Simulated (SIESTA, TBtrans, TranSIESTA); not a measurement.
# Green-function transport: 4 layers of Pd in Ag(100), on the host's in-plane sites (relaxed at zero bias, lead layers held), part 2 of 2

A study of how the conductance of 4 layers of Pd in Ag(100), on the host's in-plane sites (relaxed at zero bias, lead layers held) changes with the level of theory. The current runs along the third cell vector; the first and last atoms are layers of the leads.

SIESTA 5.4.2, TranSIESTA 5.4.2 and TBtrans 5.4.2; PBE, numerical atomic orbitals (DZP), PseudoDojo norm-conserving files converted to PSML; other levels are named step by step (the session's first sound run).

So far, conductance (G₀): step 5 (transmission at zero bias, case PBE, DZP) 0.557. Also open channels of the lead: step 5 0.904.

In doubt: a PseudoDojo file used here is known to give poor structures and forces (steps 7, 10, 11, 12, 13), which bears on pressures, cells, forces and phonons.

**7. T(E) at 0 V, case periodic cell**

This step: PBE, numerical atomic orbitals (DZP), PseudoDojo norm-conserving files converted to PSML; Hamiltonian of the periodic cell between leads' self-energies (TBtrans 5.4.2).

TBT.fdf

```
TS.Voltage 0 eV
TBT.HS DEV.TSHS
%block TBT.k
  18 0 0 0.0
  0 18 0 0.0
  0 0 1 0.0
%endblock TBT.k
%block TBT.Contour.line
  from -1.02 eV to 1.02 eV
  delta 0.04 eV
  method mid-rule
%endblock TBT.Contour.line
TBT.T.Bulk true
TBT.DOS.Gf true
TBT.T.Eig 0
TBT.Elecs.Eta 0.0001 eV
%include DEV.fdf
```

Launch:

```bash
> OMP_NUM_THREADS=1 mpirun -n 4 tbtrans TBT.fdf > periodic.tbt0.out
```

Run time: 1.8 min. Hardware: 4 MPI ranks of Arm Neoverse V1, shared host; peak memory 0.23 GiB.

One spin. Transmission against energy, zero at the Fermi level:

energy (eV), transmission and a bar from the least value:
```
   -1.000      0.412 
   -0.960      0.410 
   -0.880      0.427 #
   -0.840      0.458 ####
   -0.800      0.434 ##
   -0.720      0.468 #####
   -0.680      0.487 #######
   -0.640      0.489 #######
   -0.560      0.571 ##############
   -0.520      0.599 ################
   -0.440      0.621 ##################
   -0.400      0.655 #####################
   -0.360      0.627 ##################
   -0.320      0.663 ######################
   -0.280      0.599 ################
   -0.240      0.552 ############
   -0.200      0.545 ############
   -0.120      0.583 ###############
   -0.080      0.566 #############
   -0.040      0.574 ##############
    0.000      0.518 #########
    0.040      0.577 ##############
    0.080      0.607 #################
    0.120      0.611 #################
    0.200      0.638 ###################
    0.240      0.659 #####################
    0.280      0.671 ######################
    0.360      0.688 ########################
    0.400      0.696 ########################
    0.440      0.703 #########################
    0.520      0.713 ##########################
    0.560      0.717 ##########################
    0.640      0.715 ##########################
    0.680      0.714 ##########################
    0.720      0.716 ##########################
    0.800      0.713 ##########################
    0.840      0.717 ##########################
    0.880      0.722 ###########################
    0.960      0.745 #############################
    1.000      0.761 ##############################
```

The conductance is 0.557 G0, within 0.5 % of that of the case PBE, DZP. Per area that is a resistance of 0.00199 Ω µm², or 0.769 fΩ m² once the contact resistance of the lead's 0.9070 channels (thermal mean) is taken off.

**8. Self-consistent junction, 0 V, case functional LDA**

This step: LDA, numerical atomic orbitals (DZP), PseudoDojo norm-conserving files converted to PSML; open system by non-equilibrium Green functions (TranSIESTA 5.4.2).

Changed here: functional LDA. The functional moves the levels of the channel against the Fermi level. The electrode was run again at this level first.

DEV.fdf

```
SystemLabel DEV
NumberOfAtoms 16
NumberOfSpecies 2
%block ChemicalSpeciesLabel
  1 47 Ag
  2 46 Pd
%endblock ChemicalSpeciesLabel
LatticeConstant 1.0 Ang
%block LatticeVectors
  2.934493 0.000000 0.000000
  0.000000 2.934493 0.000000
  0.000000 0.000000 32.002684
%endblock LatticeVectors
AtomicCoordinatesFormat Ang
%block AtomicCoordinatesAndAtomicSpecies
  0.000000 0.000000 1.037500 1
  1.467247 1.467247 3.112500 1
  0.000000 0.000000 5.187500 1
  1.467247 1.467247 7.262500 1
  -0.000001 -0.000001 9.333369 1
  1.467247 1.467246 11.371735 1
  0.000001 0.000001 13.266645 2
  1.467246 1.467246 15.092366 2
  0.000000 0.000000 16.910315 2
  1.467245 1.467245 18.736032 2
  -0.000088 -0.000088 20.631136 1
  1.467246 1.467246 22.669323 1
  0.000000 0.000000 24.740184 1
  1.467247 1.467247 26.815184 1
  0.000000 0.000000 28.890184 1
  1.467247 1.467247 30.965184 1
%endblock AtomicCoordinatesAndAtomicSpecies
XC.Functional LDA
XC.Authors PW92
PAO.BasisSize DZP
PAO.EnergyShift 0.01 Ry
PAO.SplitNorm 0.15
Mesh.Cutoff 300 Ry
ElectronicTemperature 300 K
Spin non-polarized
MaxSCFIterations 200
SCF.MustConverge true
SCF.DM.Tolerance 0.002
SCF.H.Tolerance 0.03 eV
TS.SCF.DM.Tolerance 0.0001
TS.SCF.H.Tolerance 2.205e-04 Ry
SCF.Mixer.Method Pulay
SCF.Mixer.Weight 0.05
SCF.Mixer.History 10
WriteMullikenPop 1
%block kgrid.MonkhorstPack
  10 0 0 0.0
  0 10 0 0.0
  0 0 2 0.0
%endblock kgrid.MonkhorstPack
%block TS.Elecs
  Left
  Right
%endblock TS.Elecs
%block TS.Elec.Left
  HS ELEC.TSHS
  DM-init bulk
  chemical-potential Left
  semi-inf-direction -A3
  electrode-position 1
  bulk true
  Eta 0.0001 eV
  Out-of-core true
  tbt.Out-of-core false
%endblock TS.Elec.Left
%block TS.Elec.Right
  HS ELEC.TSHS
  DM-init bulk
  chemical-potential Right
  semi-inf-direction +A3
  electrode-position end -1
  bulk true
  Eta 0.0001 eV
  Out-of-core true
  tbt.Out-of-core false
%endblock TS.Elec.Right
%block TS.ChemPots
  Left
  Right
%endblock TS.ChemPots
%block TS.ChemPot.Left
  mu V/2
  contour.eq
    begin
      C-Left
      T-Left
    end
%endblock TS.ChemPot.Left
%block TS.Contour.C-Left
  part circle
  from -110.0 eV + V/2 to -10 kT + V/2
  points 40
  method g-legendre
%endblock TS.Contour.C-Left
%block TS.Contour.T-Left
  part tail
  from prev to inf
  points 10
  method g-fermi
%endblock TS.Contour.T-Left
%block TS.ChemPot.Right
  mu -V/2
  contour.eq
    begin
      C-Right
      T-Right
    end
%endblock TS.ChemPot.Right
%block TS.Contour.C-Right
  part circle
  from -110.0 eV - V/2 to -10 kT - V/2
  points 40
  method g-legendre
%endblock TS.Contour.C-Right
%block TS.Contour.T-Right
  part tail
  from prev to inf
  points 10
  method g-fermi
%endblock TS.Contour.T-Right
TS.Elecs.Neglect.Principal true
TS.Contours.Eq.Pole 2.5 eV
%block TS.Contours.nEq
  neq
%endblock TS.Contours.nEq
%block TS.Contour.nEq.neq
  part line
  from -|V|/2 - 5 kT to |V|/2 + 5 kT
  delta 0.02 eV
  method mid-rule
%endblock TS.Contour.nEq.neq
Diag.ParallelOverK true
SaveElectrostaticPotential true
DM.UseSaveDM true
SolutionMethod transiesta
TS.Voltage 0 eV
TS.SCF.dQ.Converge false
TS.Contours.nEq.Eta 0.005 eV
```

Launch:

```bash
> OMP_NUM_THREADS=1 mpirun -n 4 siesta DEV.fdf > lda.scf0.out
```

It took 5.2 min on 4 MPI ranks; peak memory 1 GiB.

The open region is not held to a fixed charge; it ends 2.5e-4 electron over neutrality, which is small.

**9. Transmission at zero bias, case functional LDA**

This step: LDA, numerical atomic orbitals (DZP), PseudoDojo norm-conserving files converted to PSML; open system by non-equilibrium Green functions (TBtrans 5.4.2).

Edit TBT.fdf of step 7 so:

```diff
@@ -1,3 +1,2 @@
 TS.Voltage 0 eV
-TBT.HS DEV.TSHS
 %block TBT.k
```

Launch:

```bash
> OMP_NUM_THREADS=1 mpirun -n 4 tbtrans TBT.fdf > lda.tbt0.out
```

It took 1.8 min on 4 MPI ranks; peak memory 0.23 GiB.

One spin. Transmission against energy, zero at the Fermi level:

| energy (eV) | transmission |
| --- | --- |
| -1.000 | 0.396 |
| -0.960 | 0.408 |
| -0.880 | 0.429 |
| -0.840 | 0.464 |
| -0.800 | 0.438 |
| -0.720 | 0.466 |
| -0.680 | 0.487 |
| -0.640 | 0.474 |
| -0.560 | 0.562 |
| -0.520 | 0.595 |
| -0.440 | 0.630 |
| -0.400 | 0.654 |
| -0.360 | 0.631 |
| -0.320 | 0.664 |
| -0.280 | 0.605 |
| -0.240 | 0.571 |
| -0.200 | 0.551 |
| -0.120 | 0.591 |
| -0.080 | 0.581 |
| -0.040 | 0.578 |
| 0.000 | 0.527 |
| 0.040 | 0.584 |
| 0.080 | 0.615 |
| 0.120 | 0.620 |
| 0.200 | 0.660 |
| 0.240 | 0.674 |
| 0.280 | 0.683 |
| 0.360 | 0.701 |
| 0.400 | 0.707 |
| 0.440 | 0.712 |
| 0.520 | 0.722 |
| 0.560 | 0.727 |
| 0.640 | 0.725 |
| 0.680 | 0.724 |
| 0.720 | 0.726 |
| 0.800 | 0.722 |
| 0.840 | 0.728 |
| 0.880 | 0.737 |
| 0.960 | 0.766 |
| 1.000 | 0.774 |

The conductance is 0.565 G0, 1.4 % over that of the case PBE, DZP. Per area that is a resistance of 0.00197 Ω µm², or 0.742 fΩ m² once the contact resistance of the lead's 0.9070 channels (thermal mean) is taken off.

**10. Self-consistent junction, 0 V, case energy shift 0.02 Ry**

This step: PBE, numerical atomic orbitals (DZP), PseudoDojo norm-conserving files converted to PSML; open system by non-equilibrium Green functions (TranSIESTA 5.4.2).

Changed here: energy shift 0.02 Ry. The energy shift sets how far the orbitals reach: a smaller one gives longer tails, which matter for tunnelling. The electrode was run again at this level first.

Edit DEV.fdf of step 8 so:

```diff
@@ -32,6 +32,6 @@
 %endblock AtomicCoordinatesAndAtomicSpecies
-XC.Functional LDA
-XC.Authors PW92
+XC.Functional GGA
+XC.Authors PBE
 PAO.BasisSize DZP
-PAO.EnergyShift 0.01 Ry
+PAO.EnergyShift 0.02 Ry
 PAO.SplitNorm 0.15
```

Launch:

```bash
> OMP_NUM_THREADS=1 mpirun -n 4 siesta DEV.fdf > short.scf0.out
```

The job ended after 3.9 min (4 MPI ranks; peak memory 0.93 GiB).

The open region is not held to a fixed charge; it ends 0.0015 electron over neutrality, which is small. The largest force on an atom between the electrode layers and over 3 Å from them is 0.45 eV/Å.

**11. Transmission at zero bias, case energy shift 0.02 Ry**

This step: PBE, numerical atomic orbitals (DZP), PseudoDojo norm-conserving files converted to PSML; open system by non-equilibrium Green functions (TBtrans 5.4.2).

TBT.fdf is that of step 9.

Launch:

```bash
> OMP_NUM_THREADS=1 mpirun -n 4 tbtrans TBT.fdf > short.tbt0.out
```

It took 1.8 min on 4 MPI ranks; peak memory 0.23 GiB.

One spin. Transmission against energy, zero at the Fermi level:

| energy (eV) | transmission |
| --- | --- |
| -1.000 | 0.404 |
| -0.960 | 0.404 |
| -0.880 | 0.416 |
| -0.840 | 0.444 |
| -0.800 | 0.426 |
| -0.720 | 0.469 |
| -0.680 | 0.494 |
| -0.640 | 0.482 |
| -0.560 | 0.553 |
| -0.520 | 0.594 |
| -0.440 | 0.622 |
| -0.400 | 0.633 |
| -0.360 | 0.620 |
| -0.320 | 0.663 |
| -0.280 | 0.592 |
| -0.240 | 0.545 |
| -0.200 | 0.550 |
| -0.120 | 0.589 |
| -0.080 | 0.571 |
| -0.040 | 0.580 |
| 0.000 | 0.519 |
| 0.040 | 0.581 |
| 0.080 | 0.615 |
| 0.120 | 0.619 |
| 0.200 | 0.655 |
| 0.240 | 0.671 |
| 0.280 | 0.682 |
| 0.360 | 0.701 |
| 0.400 | 0.707 |
| 0.440 | 0.712 |
| 0.520 | 0.722 |
| 0.560 | 0.727 |
| 0.640 | 0.721 |
| 0.680 | 0.723 |
| 0.720 | 0.714 |
| 0.800 | 0.721 |
| 0.840 | 0.734 |
| 0.880 | 0.736 |
| 0.960 | 0.766 |
| 1.000 | 0.766 |

The conductance is 0.561 G0, 0.68 % over that of the case PBE, DZP. Per area that is a resistance of 0.00198 Ω µm², or 0.755 fΩ m² once the contact resistance of the lead's 0.9065 channels (thermal mean) is taken off.

**12. Self-consistent junction, 0 V, case two zetas on s and p semicore shells**

This step: PBE, numerical atomic orbitals (DZP), PseudoDojo norm-conserving files converted to PSML; open system by non-equilibrium Green functions (TranSIESTA 5.4.2).

Changed here: two zetas on s and p semicore shells. A second zeta on the semicore shells lowers the energy and can shift d bands. The electrode was run again at this level first.

Edit DEV.fdf of step 10 so:

```diff
@@ -35,3 +35,3 @@
 PAO.BasisSize DZP
-PAO.EnergyShift 0.02 Ry
+PAO.EnergyShift 0.01 Ry
 PAO.SplitNorm 0.15
@@ -50,2 +50,22 @@
 WriteMullikenPop 1
+%block PAO.Basis
+Ag 4
+  n=4 0 2
+    0.0 0.0
+  n=5 0 2 P 1
+    0.0 0.0
+  n=4 1 2
+    0.0 0.0
+  n=4 2 2
+    0.0 0.0
+Pd 4
+  n=4 0 2
+    0.0 0.0
+  n=5 0 2 P 1
+    0.0 0.0
+  n=4 1 2
+    0.0 0.0
+  n=4 2 2
+    0.0 0.0
+%endblock PAO.Basis
 %block kgrid.MonkhorstPack
```

Launch:

```bash
> OMP_NUM_THREADS=1 mpirun -n 4 siesta DEV.fdf > semicore.scf0.out
```

The job ended after 8.5 min (4 MPI ranks; peak memory 1.1 GiB).

The open region is not held to a fixed charge; it ends 2.2e-4 electron under neutrality, which is small.

**13. Transmission at zero bias, case two zetas on s and p semicore shells**

This step: PBE, numerical atomic orbitals (DZP), PseudoDojo norm-conserving files converted to PSML; open system by non-equilibrium Green functions (TBtrans 5.4.2).

TBT.fdf is that of step 11.

Launch:

```bash
> OMP_NUM_THREADS=1 mpirun -n 4 tbtrans TBT.fdf > semicore.tbt0.out
```

Run time: 3 min. Hardware: 4 MPI ranks; peak memory 0.24 GiB.

One spin. The transmission by energy, zero at the Fermi level:

energy (eV), transmission and a bar from the least value:
```
   -1.000      0.409 #
   -0.960      0.402 
   -0.880      0.425 ##
   -0.840      0.457 ####
   -0.800      0.433 ##
   -0.720      0.465 #####
   -0.680      0.470 ######
   -0.640      0.471 ######
   -0.560      0.565 #############
   -0.520      0.596 ################
   -0.440      0.621 ##################
   -0.400      0.637 ###################
   -0.360      0.627 ##################
   -0.320      0.642 ####################
   -0.280      0.599 ################
   -0.240      0.548 ############
   -0.200      0.546 ############
   -0.120      0.591 ###############
   -0.080      0.576 ##############
   -0.040      0.579 ##############
    0.000      0.523 ##########
    0.040      0.586 ###############
    0.080      0.612 #################
    0.120      0.617 #################
    0.200      0.656 #####################
    0.240      0.671 ######################
    0.280      0.681 #######################
    0.360      0.699 ########################
    0.400      0.705 #########################
    0.440      0.711 #########################
    0.520      0.720 ##########################
    0.560      0.725 ##########################
    0.640      0.724 ##########################
    0.680      0.721 ##########################
    0.720      0.722 ##########################
    0.800      0.719 ##########################
    0.840      0.725 ##########################
    0.880      0.733 ###########################
    0.960      0.761 #############################
    1.000      0.770 ##############################
```

The conductance is 0.563 G0, 1.1 % over that of the case PBE, DZP. Per area that is a resistance of 0.00197 Ω µm², or 0.747 fΩ m² once the contact resistance of the lead's 0.9065 channels (thermal mean) is taken off.

**14. Levels compared**

This step: transmission of one junction over levels of basis, functional and code, with cost (SIESTA post-processed).

The levels are set side by side. They share one geometry, unless a row names other leads, so they differ by the settings that each row names.

Times from shared hosts. Ladder, by row:

| level | program | T at E_F, sum over listed spins | conductance (G0) | r.m.s. of T(E) from the first row | core-minutes, all zero-bias steps |
| --- | --- | --- | --- | --- | --- |
| PBE, DZP | TBtrans | 0.5185 | 0.5572 | 0 | 24.93 |
| periodic cell | TBtrans | 0.5185 | 0.5573 | 0.001646 | 16.62 |
| functional LDA | TBtrans | 0.5267 | 0.5648 | 0.01194 | 28.88 |
| energy shift 0.02 Ry | TBtrans | 0.5188 | 0.561 | 0.01062 | 23.66 |
| two zetas on s and p semicore shells | TBtrans | 0.5228 | 0.5634 | 0.01023 | 47.48 |

1e-10 stands for smaller values and for energies where a level's lead has no channel. Transmission against energy, zero at the Fermi level:

| energy (eV) | PBE, DZP | periodic cell | functional LDA | energy shift 0.02 Ry | two zetas on s and p semicore shells |
| --- | --- | --- | --- | --- | --- |
| -1.000 | 0.411 | 0.412 | 0.396 | 0.404 | 0.409 |
| -0.920 | 0.409 | 0.410 | 0.416 | 0.402 | 0.413 |
| -0.840 | 0.455 | 0.458 | 0.464 | 0.444 | 0.457 |
| -0.760 | 0.466 | 0.468 | 0.481 | 0.464 | 0.459 |
| -0.680 | 0.490 | 0.487 | 0.487 | 0.494 | 0.470 |
| -0.600 | 0.508 | 0.512 | 0.496 | 0.503 | 0.508 |
| -0.520 | 0.598 | 0.599 | 0.595 | 0.594 | 0.596 |
| -0.440 | 0.620 | 0.621 | 0.630 | 0.622 | 0.621 |
| -0.360 | 0.624 | 0.627 | 0.631 | 0.620 | 0.627 |
| -0.320 | 0.663 | 0.663 | 0.664 | 0.663 | 0.642 |
| -0.280 | 0.599 | 0.599 | 0.605 | 0.592 | 0.599 |
| -0.200 | 0.544 | 0.545 | 0.551 | 0.550 | 0.546 |
| -0.120 | 0.584 | 0.583 | 0.591 | 0.589 | 0.591 |
| -0.040 | 0.573 | 0.574 | 0.578 | 0.580 | 0.579 |
| 0.000 | 0.518 | 0.518 | 0.527 | 0.519 | 0.523 |
| 0.040 | 0.577 | 0.577 | 0.584 | 0.581 | 0.586 |
| 0.120 | 0.611 | 0.611 | 0.620 | 0.619 | 0.617 |
| 0.200 | 0.638 | 0.638 | 0.660 | 0.655 | 0.656 |
| 0.280 | 0.671 | 0.671 | 0.683 | 0.682 | 0.681 |
| 0.360 | 0.688 | 0.688 | 0.701 | 0.701 | 0.699 |
| 0.440 | 0.702 | 0.703 | 0.712 | 0.712 | 0.711 |
| 0.520 | 0.713 | 0.713 | 0.722 | 0.722 | 0.720 |
| 0.600 | 0.721 | 0.722 | 0.731 | 0.730 | 0.729 |
| 0.680 | 0.713 | 0.714 | 0.724 | 0.723 | 0.721 |
| 0.760 | 0.710 | 0.710 | 0.717 | 0.717 | 0.715 |
| 0.840 | 0.717 | 0.717 | 0.728 | 0.734 | 0.725 |
| 0.920 | 0.730 | 0.731 | 0.751 | 0.749 | 0.745 |
| 1.000 | 0.761 | 0.761 | 0.774 | 0.766 | 0.770 |

**15. What came out**

| Item | Value |
| --- | --- |
| conductance, PBE, DZP | 0.557 G₀ |
| conductance, periodic cell | 0.557 G₀ |
| conductance, functional LDA | 0.565 G₀ |
| conductance, energy shift 0.02 Ry | 0.561 G₀ |
| conductance, two zetas on s and p semicore shells | 0.563 G₀ |
| largest force component left on a free atom in the relaxation shown, at its settings | 0.0218 eV/Å |

What this shows: The conductance is 0.557 G0 by PBE, DZP and spans 0.557 (PBE, DZP) to 0.565 G0 (functional LDA) over the 5 levels of the ladder counted here; side tests aren't counted. So the choice hardly matters here. In the case PBE, DZP the junction passes 61 % of what the lead's channels allow. Among rungs that give a conductance the cost spans 17 to 47 core-minutes on shared hosts, where costs within about 30 % count as alike and the number of cycles enters too; among the ladder's rungs the cheapest within 10 % of the conductance by PBE, DZP is periodic cell, a match at the Fermi level that need not hold over the whole curve. In the case energy shift 0.02 Ry T(E) doesn't run one way near the Fermi level; it lies from 0.52 to 0.61 within 0.08 eV. The transverse mesh and the energy step were not refined, so the conductance is not shown to be converged. TranSIESTA warns that the electrodes have fewer than the 20 k-points along the current that it recommends. The film keeps the host's in-plane lattice and layer stacking, a strained phase that need not be stable. Of the session's 20 records, 7 are not shown: repeated electrode runs and relaxations, cycles of the same form as earlier ones, some side tests of settings, or summaries that rest on unsound runs.

[Logs are printed without paths, hosts, clocks, repeated set-up lines and the standing remarks that a program may print on its own settings, such as how far it seeks lower states.]

[Hosts, paths, dates, database ids (printed as entryN), source tags and the programs' standing remarks are cut or masked in the printed files.]
